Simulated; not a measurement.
# H-capped ZnSe nanowire along [110] (30 atoms): cost and accuracy of settings, part 2 of 3

Aim: see how far forces and energy of H-capped ZnSe nanowire along [110] (30 atoms) move when the settings change, and what each change costs. A setting counts as converged where the r.m.s. difference of forces stays under 1 % of the r.m.s. force.

Kohn-Sham DFT, PBE, PAW (set soft_2, large core), plane waves.

The cell: 8 Zn, 6 Se and 16 H. Caps of real hydrogen don't mimic the fractional bonds of a polar compound.

So far. Step 3 (Functional HSE06 (small core)): Forces differ from the reference by 141 meV/Å r.m.s., 29 % of their size. It took 15 min and 75 cycles; the reference's time can't be set against it, since the two runs asked for unlike analyses.

### 4. Own harder PAW set (800 eV)

Another set of potentials is tried, to see how much of the result hangs on them. The valence count goes from 148 to 272 electrons, so the frozen core changes too. Besides, the cutoff goes from 420 to 800 eV.

This step: Kohn-Sham DFT, PBE, PAW (dft set), plane waves.

input.yaml reads:

```yaml
crystal:
  lattice:
    - [16.45779, 0.0, 0.0]
    - [0.0, 15.53902, 0.0]
    - [0.0, 0.0, 8.01576]
  atoms:
    [... the 30 atom lines of step 2 ...]
kpoints:
  mp_grid: { grid: [1, 1, 2] }
hamiltonian:
  xc: pbe
  pseudopotentials: { kind: paw, source: dft }
scf:
  occupations: { method: fermi_dirac, width: 0.05 }
output:
  forces: true
  populations: true
  dos:
    method: { smearing: { sigma: 0.15 } }
    de: 0.1
    projected:
      site_lists:
        H: [H]
        Se: [Se]
        Zn: [Zn]
        wire: [0, 1, 2, 3, 4, 5, 6, 7, 8, 9, 10, 11, 12, 13]
        hydrogen: [14, 15, 16, 17, 18, 19, 20, 21, 22, 23, 24, 25, 26, 27, 28, 29]
  eigenvalues: true
```

Command:

```console
$ dft run input.yaml --threads 4 --pin off --max-ram 8192MiB --backend cpu --events-out ev --progress --plain --runs-dir out
```

Numbers of over 12 decimals in the logs are rounded to 6 here.

Log:

```text
[...]
Crystal: 30 atoms, lattice volume = 2049.934 Å³
Basis set: ecut = 800 eV, 105277 PW (Γ), exchange–correlation on 320×288×150 points (8 copies of the dense FFT grid, shifted against one another)
Bands: 166, of which v1, the nominal top of the filled ones, is band 136 counted from 1 (135 counted from 0)
Symmetry: 1 space group operations
[...]
k-points: 2
[...]
SCF iter   1: F=—  HF=-92933.421656 eV  |F-HF|=—  |Δ(HF+E_count)|=         —  Δρ=3.17e-2  dr2=3.10e1  ethr=3.10e-3  ⟨swp⟩=6.5  Hψ=1363  notcnv=0  defer=32
[...]
SCF iter  20: F=—  HF=-92926.073969 eV  |F-HF|=—  |Δ(HF+E_count)|=   3.34e-7  Δρ=2.64e-6  dr2=1.50e-7  ethr=1.41e-10  ⟨swp⟩=2.0  Hψ=423  notcnv=0  defer=48
SCF iter  21: F=-92926.073970 eV  HF=-92926.073969 eV  |F-HF|=1.10e-7  |Δ(HF+E_count)|=   1.57e-7  Δρ=1.77e-6  dr2=7.50e-8  ethr=3.68e-11  ⟨swp⟩=17.0  Hψ=2088  notcnv=0
SCF 1 converged in 21 iterations: F = -92926.073970 eV  dr2 = 7.50e-8
[...]
SCF converged after 21 iterations
Free energy (F): -92926.073970 eV
[...]
Internal energy: -92925.908757 eV  (E = F + TS)
E sigma→0 (E₀):  -92925.991363 eV
Entropy (-TS):   -0.165212 eV (-5.507 meV/atom)
Fermi energy:    -3.362085 eV
[...]
Σ components = -92926.073970   (vs F -92926.073970, Δ=0.00e0)
--- Forces (eV/Å), atoms counted from 1 ---
  atom   1  Zn    -0.41874536    -0.02974189     0.13578432
  atom   2  Se     0.62725287     0.27214251     0.26475716
  atom   3  Zn    -0.61887463    -0.14271732    -0.27220960
  atom   4  Se     0.04113456     0.38664719    -0.07703837
[...]
atom  30  H      0.64654312    -0.00387884     1.34563293
  max |Σ_I F_I| component: 6.51e-5 eV/Å
--- Band table (eV) ---
[...]
--- Löwdin populations: 30 sites ---
  site symbol       q [e]
     0     Zn     18.8019
     1     Se     16.5538
     2     Zn     18.8029
[...]
29      H      1.3066
  spilling = 0.007370 (of n_electrons = 272.000000)
```

The job ended after 91 s (4 threads of Arm Neoverse V2, shared host; peak memory 5.8 GiB).

The program notes that it cut back its work space to fit the memory limit.

Keys that differ from the reference: hamiltonian.pseudopotentials.core removed and hamiltonian.pseudopotentials.source = "dft".

Forces differ from the reference by 3.2 meV/Å r.m.s., 0.67 % of their size. It took 91 s and 21 cycles; the reference's time can't be set against it, since the two runs asked for unlike analyses.

### 5. Cutoff 200 eV

The basis is cut, and this run measures the price in accuracy. It goes from 420 to 200 eV.

This step: Kohn-Sham DFT, PBE, PAW (set soft_2, large core), plane waves.

input.yaml: that of step 4 with these lines changed.

```diff
@@ -11,3 +11,3 @@
   xc: pbe
-  pseudopotentials: { kind: paw, source: dft }
+  pseudopotentials: { kind: paw, core: large }
 scf:
@@ -18,3 +18,3 @@
   dos:
-    method: { smearing: { sigma: 0.15 } }
+    method: { smearing: { sigma: 0.08 } }
     de: 0.1
@@ -28 +28,3 @@
   eigenvalues: true
+basis:
+  ecutwfc: "200 eV"
```

Log:

```text
Warning: basis.ecutwfc = 200 eV is below the records' recommended 420 eV, and the density's cutoff is lower with it unless basis.ecutrho_ratio is high enough to keep the records' density cutoff: compare with a run at a higher cutoff
[...]
Crystal: 30 atoms, lattice volume = 2049.934 Å³
Basis set: ecut = 200 eV, 13101 PW (Γ), exchange–correlation on 160×144×80 points (8 copies of the dense FFT grid, shifted against one another)
Bands: 104, of which v1, the nominal top of the filled ones, is band 74 counted from 1 (73 counted from 0)
Symmetry: 1 space group operations
[...]
k-points: 2
[...]
SCF iter   1: F=—  HF=-42228.694624 eV  |F-HF|=—  |Δ(HF+E_count)|=         —  Δρ=4.66e-2  dr2=4.42e1  ethr=3.10e-3  ⟨swp⟩=8.5  Hψ=1168  notcnv=0  defer=19
[...]
SCF iter  21: F=-42206.234790 eV  HF=-42206.234790 eV  |F-HF|=7.08e-8  |Δ(HF+E_count)|=   1.23e-7  Δρ=9.74e-7  dr2=2.60e-8  ethr=6.76e-11  ⟨swp⟩=22.0  Hψ=1478  notcnv=0
SCF 1 converged in 21 iterations: F = -42206.234790 eV  dr2 = 2.60e-8
[...]
SCF converged after 21 iterations
Free energy (F): -42206.234790 eV
[...]
Internal energy: -42206.065801 eV  (E = F + TS)
E sigma→0 (E₀):  -42206.150295 eV
Entropy (-TS):   -0.168989 eV (-5.633 meV/atom)
Fermi energy:    -3.833685 eV
[...]
--- Forces (eV/Å), atoms counted from 1 ---
  atom   1  Zn    -0.42903544    -0.02994471     0.16041505
  atom   2  Se     0.77564361     0.18339048     0.29898764
  atom   3  Zn    -0.65356553    -0.12197800    -0.32920320
  atom   4  Se     0.11655163     0.28036066    -0.07145693
  atom   5  Zn     0.47483097     0.06913391     0.10804103
  atom   6  Se     0.55773888     0.03214060    -0.06994283
  atom   7  Zn    -0.39223979    -0.01451195     0.07351676
  atom   8  Se     0.28724057    -0.36243849     0.15830594
  atom   9  Zn     0.03267417    -0.00812110    -0.03649896
  atom  10  Se     0.63457302    -0.13643981    -0.06963068
  atom  11  Zn    -1.01498134     0.79270974     0.14486826
  atom  12  Se    -0.02649019    -0.52408124    -0.39139657
  atom  13  Zn    -1.00926013    -0.02467541     0.41389485
  atom  14  Zn    -0.52293543    -0.11163575     0.16102776
[...]
atom  29  H      0.85193865     0.01896549    -1.92520089
  atom  30  H      0.79636248     0.00187316     1.60231219
  max |Σ_I F_I| component: 1.87e-4 eV/Å
--- Band table (eV) ---
[...]
--- Löwdin populations: 30 sites ---
  site symbol       q [e]
     0     Zn     10.7715
     1     Se      6.6111
     2     Zn     10.7722
[...]
29      H      1.3081
  spilling = 0.013424 (of n_electrons = 148.000000)
```

Run time: 7.2 s. Hardware: 4 threads; peak memory 1.1 GiB; 27 s of CPU time.

The program notes that the cutoff lies under the one recommended for these potentials.

Forces differ from the reference by 111 meV/Å r.m.s., 23 % of their size, far over a tolerance of 1 %; the energy by +2049 meV/atom. The setting is coarser than the default on purpose.

### 6. RPW86 exchange with PBE correlation+rVV10

The model changes to rPW86 exchange with PBE correlation+rVV10: the semilocal functional is swapped along with the treatment of dispersion, so the differences belong to both.

This step: Kohn-Sham DFT, rPW86 exchange with PBE correlation+rVV10, PAW (set soft_2, large core), plane waves.

input.yaml: that of step 5 with these lines changed.

```diff
@@ -10,4 +10,5 @@
 hamiltonian:
-  xc: pbe
+  xc: { exchange: rpw86, correlation: pbe }
   pseudopotentials: { kind: paw, core: large }
+  dispersion: rvv10
 scf:
@@ -16,3 +17,3 @@
   forces: true
-  populations: true
+  populations: intrinsic
   dos:
@@ -28,3 +29 @@
   eigenvalues: true
-basis:
-  ecutwfc: "200 eV"
```

Log:

```text
[...]
Crystal: 30 atoms, lattice volume = 2049.934 Å³
Basis set: ecut = 420 eV, 40203 PW (Γ), exchange–correlation on 250×240×120 points (8 copies of the dense FFT grid, shifted against one another)
Bands: 104, of which v1, the nominal top of the filled ones, is band 74 counted from 1 (73 counted from 0)
Symmetry: 1 space group operations
[...]
k-points: 2
[... 4 lines on functional and potentials left out ...]
rVV10 density: all electrons in the spheres
[...]
SCF iter   1: F=—  HF=-42670.717102 eV  |F-HF|=—  |Δ(HF+E_count)|=         —  Δρ=3.38e-2  dr2=3.41e1  ethr=3.10e-3  ⟨swp⟩=9.5  Hψ=1273  notcnv=0  defer=23
[...]
SCF iter  20: F=—  HF=-42662.087937 eV  |F-HF|=—  |Δ(HF+E_count)|=   2.02e-7  Δρ=2.27e-6  dr2=1.62e-7  ethr=3.44e-10  ⟨swp⟩=2.0  Hψ=291  notcnv=0  defer=48
SCF iter  21: F=-42662.087937 eV  HF=-42662.087937 eV  |F-HF|=4.75e-8  |Δ(HF+E_count)|=   1.46e-7  Δρ=1.31e-6  dr2=5.50e-8  ethr=6.76e-11  ⟨swp⟩=24.5  Hψ=1733  notcnv=0
SCF 1 converged in 21 iterations: F = -42662.087937 eV  dr2 = 5.50e-8
[...]
SCF converged after 21 iterations
Free energy (F): -42662.087937 eV
[...]
Internal energy: -42661.922620 eV  (E = F + TS)
E sigma→0 (E₀):  -42662.005279 eV
Entropy (-TS):   -0.165317 eV (-5.511 meV/atom)
Fermi energy:    -3.856605 eV
[...]
Σ components = -42662.087937   (vs F -42662.087937, Δ=0.00e0)
--- Forces (eV/Å), atoms counted from 1 ---
  atom   1  Zn    -0.45860226    -0.07679949     0.14132251
  atom   2  Se     0.62652378     0.29672300     0.27113094
  atom   3  Zn    -0.66919560    -0.18910195    -0.28281070
  atom   4  Se     0.02519721     0.40376337    -0.07483793
[...]
atom  30  H      0.64626162    -0.00379530     1.33567122
  max |Σ_I F_I| component: 3.65e-5 eV/Å
--- Band table (eV) ---
[...]
--- intrinsic populations: 30 sites ---
  site symbol       q [e]
     0     Zn     10.8137
     1     Se      6.7217
     2     Zn     10.8150
[...]
29      H      1.3657
  spilling = -0.000000 (of n_electrons = 148.000000)
```

The job ended after 44 s (4 threads; peak memory 3.2 GiB; 2.9 min of CPU time).

Keys that differ from the reference: hamiltonian.dispersion = "rvv10", hamiltonian.xc removed, hamiltonian.xc.correlation = "pbe" and hamiltonian.xc.exchange = "rpw86".

Forces differ from the reference by 35 meV/Å r.m.s., 7.2 % of their size. It took 44 s and 21 cycles; the reference's time can't be set against it, since the two runs asked for unlike analyses.

### 7. Functional r2SCAN (small core, 500 eV)

The meta-GGA r2SCAN uses the kinetic energy density as well as the density and its gradient. Besides, the potentials change from large to small cores and the cutoff goes from 420 to 500 eV.

This step: Kohn-Sham DFT, r2SCAN, PAW (set soft_2), plane waves.

input.yaml, the sections that differ from step 6:

```yaml
hamiltonian:
  xc: r2scan
output:
  forces: true
  populations: true
  dos:
    method: { smearing: { sigma: 0.1 } }
    de: 0.1
    projected:
      site_lists:
        H: [H]
        Se: [Se]
        Zn: [Zn]
        wire: [0, 1, 2, 3, 4, 5, 6, 7, 8, 9, 10, 11, 12, 13]
        hydrogen: [14, 15, 16, 17, 18, 19, 20, 21, 22, 23, 24, 25, 26, 27, 28, 29]
  eigenvalues: true
# crystal, kpoints, scf: as in step 6
```

Log:

```text
[...]
Crystal: 30 atoms, lattice volume = 2049.934 Å³
Basis set: ecut = 500 eV, 52121 PW (Γ), exchange–correlation on 500×480×240 points (64 copies of the dense FFT grid, shifted against one another)
Bands: 134, of which v1, the nominal top of the filled ones, is band 104 counted from 1 (103 counted from 0)
Symmetry: 1 space group operations
[...]
k-points: 2
[...]
SCF iter   1: F=—  HF=-59722.664410 eV  |F-HF|=—  |Δ(HF+E_count)|=         —  Δρ=8.01e-3  dr2=6.98e0  dr2_τ=7.89e-2  ethr=1.77e-3  ⟨swp⟩=7.0  Hψ=1221  notcnv=0  defer=37
[...]
SCF iter  17: F=—  HF=-59721.860317 eV  |F-HF|=—  |Δ(HF+E_count)|=   1.18e-7  Δρ=2.98e-6  dr2=2.90e-7  dr2_τ=1.73e-9  ethr=4.18e-10  ⟨swp⟩=2.0  Hψ=358  notcnv=0  defer=48
SCF iter  18: F=-59721.860318 eV  HF=-59721.860318 eV  |F-HF|=2.73e-8  |Δ(HF+E_count)|=   1.88e-7  Δρ=1.44e-6  dr2=6.98e-8  dr2_τ=5.29e-10  ethr=4.81e-11  ⟨swp⟩=22.0  Hψ=1734  notcnv=0
SCF 1 converged in 18 iterations: F = -59721.860318 eV  dr2 = 6.98e-8
[...]
SCF converged after 18 iterations
Free energy (F): -59721.860318 eV
[...]
Internal energy: -59721.699264 eV  (E = F + TS)
E sigma→0 (E₀):  -59721.779791 eV
Entropy (-TS):   -0.161054 eV (-5.368 meV/atom)
Fermi energy:    -3.792074 eV
[...]
Σ components = -59721.860318   (vs F -59721.860318, Δ=0.00e0)
--- Forces (eV/Å), atoms counted from 1 ---
  atom   1  Zn    -0.49614202    -0.05311074     0.13394272
  atom   2  Se     0.74664440     0.20544870     0.27075105
  atom   3  Zn    -0.68857302    -0.16731355    -0.27037411
  atom   4  Se     0.16788121     0.32185104    -0.09149433
[...]
atom  30  H      0.57042475    -0.01022773     1.24999949
  max |Σ_I F_I| component: 3.96e-5 eV/Å
--- Band table (eV) ---
[...]
--- Löwdin populations: 30 sites ---
  site symbol       q [e]
     0     Zn     10.7634
     1     Se     16.5982
     2     Zn     10.7645
[...]
29      H      1.3233
  spilling = 0.008959 (of n_electrons = 208.000000)
```

Wall time 79 s (4 threads); peak memory 6.4 GiB.

Keys that differ from the reference: hamiltonian.pseudopotentials.core removed, hamiltonian.pseudopotentials.kind removed and hamiltonian.xc = "r2scan".

Forces differ from the reference by 95 meV/Å r.m.s., 20 % of their size. It took 79 s and 18 cycles; the reference's time can't be set against it, since the two runs asked for unlike analyses.

### 8. Γ point alone

Γ alone is the cheapest sampling; it is sound only if the cell is large enough.

This step: Kohn-Sham DFT, PBE, PAW (set soft_2, large core), plane waves.

input.yaml: that of step 7 with these lines changed.

```diff
@@ -8,5 +8,6 @@
 kpoints:
-  mp_grid: { grid: [1, 1, 2] }
+  mp_grid: { grid: [1, 1, 1] }
 hamiltonian:
-  xc: r2scan
+  xc: pbe
+  pseudopotentials: { kind: paw, core: large }
 scf:
@@ -15,3 +16,3 @@
   forces: true
-  populations: true
+  populations: intrinsic
   dos:
```

Log:

```text
[...]
Crystal: 30 atoms, lattice volume = 2049.934 Å³
Basis set: ecut = 420 eV, 40203 PW (Γ), exchange–correlation on 240×216×108 points (8 copies of the dense FFT grid, shifted against one another)
Bands: 104, of which v1, the nominal top of the filled ones, is band 74 counted from 1 (73 counted from 0)
Symmetry: 1 space group operations
[...]
k-points: 1
[...]
SCF iter   1: F=—  HF=-42274.460271 eV  |F-HF|=—  |Δ(HF+E_count)|=         —  Δρ=3.03e-2  dr2=2.59e1  ethr=3.10e-3  ⟨swp⟩=9.0  Hψ=643  notcnv=0  defer=7
[...]
SCF iter  17: F=-42267.374039 eV  HF=-42267.374038 eV  |F-HF|=2.50e-7  |Δ(HF+E_count)|=   3.31e-7  Δρ=1.85e-6  dr2=9.40e-8  ethr=6.76e-11  ⟨swp⟩=24.0  Hψ=917  notcnv=0
SCF 1 converged in 17 iterations: F = -42267.374039 eV  dr2 = 9.40e-8
[...]
SCF converged after 17 iterations
Free energy (F): -42267.374039 eV
[...]
Internal energy: -42267.322588 eV  (E = F + TS)
E sigma→0 (E₀):  -42267.348313 eV
Entropy (-TS):   -0.051451 eV (-1.715 meV/atom)
Fermi energy:    -3.705832 eV
[...]
--- Forces (eV/Å), atoms counted from 1 ---
  atom   1  Zn    -0.65606761    -0.06522323     0.13910290
  atom   2  Se     0.67900504     0.36605239     0.24110852
  atom   3  Zn    -0.83456537    -0.17806627    -0.26589483
  atom   4  Se     0.10194223     0.48557292    -0.06031604
  atom   5  Zn     0.24789776     0.07949049     0.10190610
  atom   6  Se     0.48965157     0.01463883    -0.03263661
  atom   7  Zn    -0.61952167     0.02846099     0.05100583
  atom   8  Se     0.23549575    -0.54775096     0.12897605
  atom   9  Zn    -0.26791831     0.00197947    -0.03944380
  atom  10  Se     0.50219018    -0.11706888    -0.05545040
  atom  11  Zn    -1.28051930     0.96260867     0.12365592
  atom  12  Se    -0.07619170    -0.75139891    -0.30861344
  atom  13  Zn    -1.47446492    -0.02128555     0.52599573
  atom  14  Zn    -1.01307848    -0.11088871     0.09417500
[...]
atom  29  H      1.07065650     0.01079209    -1.62969877
  atom  30  H      1.02184455     0.00181345     1.43571694
  max |Σ_I F_I| component: 9.89e-5 eV/Å
--- Band table (eV) ---
[...]
--- intrinsic populations: 30 sites ---
  site symbol       q [e]
     0     Zn     10.8157
     1     Se      6.7692
     2     Zn     10.8167
[...]
29      H      1.2959
  spilling = 0.000000 (of n_electrons = 148.000000)
```

Wall time 11 s (4 threads); peak memory 1.3 GiB.

Forces differ from the reference by 136 meV/Å r.m.s., 28 % of their size, far over a tolerance of 1 %; the energy by +11 meV/atom. The setting is coarser than the default on purpose.

### 9. Another try, on a changed input

The input is spoilt on purpose; the run shows how that looks.

This step: Kohn-Sham DFT, PBE, PAW (set soft_2, large core), localised support functions (medium).

input.yaml, the sections that differ from step 8:

```yaml
kpoints:
  mp_grid: { grid: [1, 1, 2] }
scf:
  occupations: { method: fermi_dirac, width: 0.05 }
  eigensolver: { kind: { support_functions: { accuracy: medium, radius: 1.5 } } }
  mixing: { beta: 0.4 }
  max_iter: 50
output:
  forces: true
# crystal, hamiltonian: as in step 8
```

Log:

```text
Warning: scf.eigensolver.kind.support_functions: disabling space-group detection — the functions' gradient is summed over unrotated k-points, so no spatial operation reduces the k-mesh or symmetrises the density; time reversal is kept, so that k and −k are solved as one point where they differ and the mesh holds both, and exact exchange and, on two spinor components, a DFT+U term hold to it where the run has them: [...]
settings of this run that can trade accuracy for cost: scf.eigensolver.kind.support_functions [...]
Engine: dft, aarch64-unknown-linux-gnu
Pseudopotentials: kind: paw
Pseudopotential: Zn, paw, valence charge 12, recommended cutoff 420 eV (normal), Zn.paw
Pseudopotential: Se, paw, valence charge 6, recommended cutoff 420 eV (normal), Se.paw#standard-large-core
Pseudopotential: H, paw, valence charge 1, recommended cutoff 420 eV (normal), H.paw
[... 5 lines on functional and potentials left out ...]
Error: SCF: the radius of support functions is under 4.14 Å, the least for these sites at the functions' level (scf.eigensolver.kind.support_functions.accuracy). Use scf.eigensolver.kind: auto, or type scf.eigensolver.kind.support_functions.radius at least as long, [...]
```

Wall time 1.5 s (4 threads); peak memory 0.35 GiB.

The program refuses radii under 4.14 Å for these atoms at this level.

(Part 2 of 3 ends here.)

[Logs are printed without paths, hosts, clocks, repeated set-up lines and the standing remarks that a program may print on its own settings, such as how far it seeks lower states.]

[Hosts, paths, dates, database ids (printed as entryN), source tags and the programs' standing remarks are cut or masked in the printed files.]
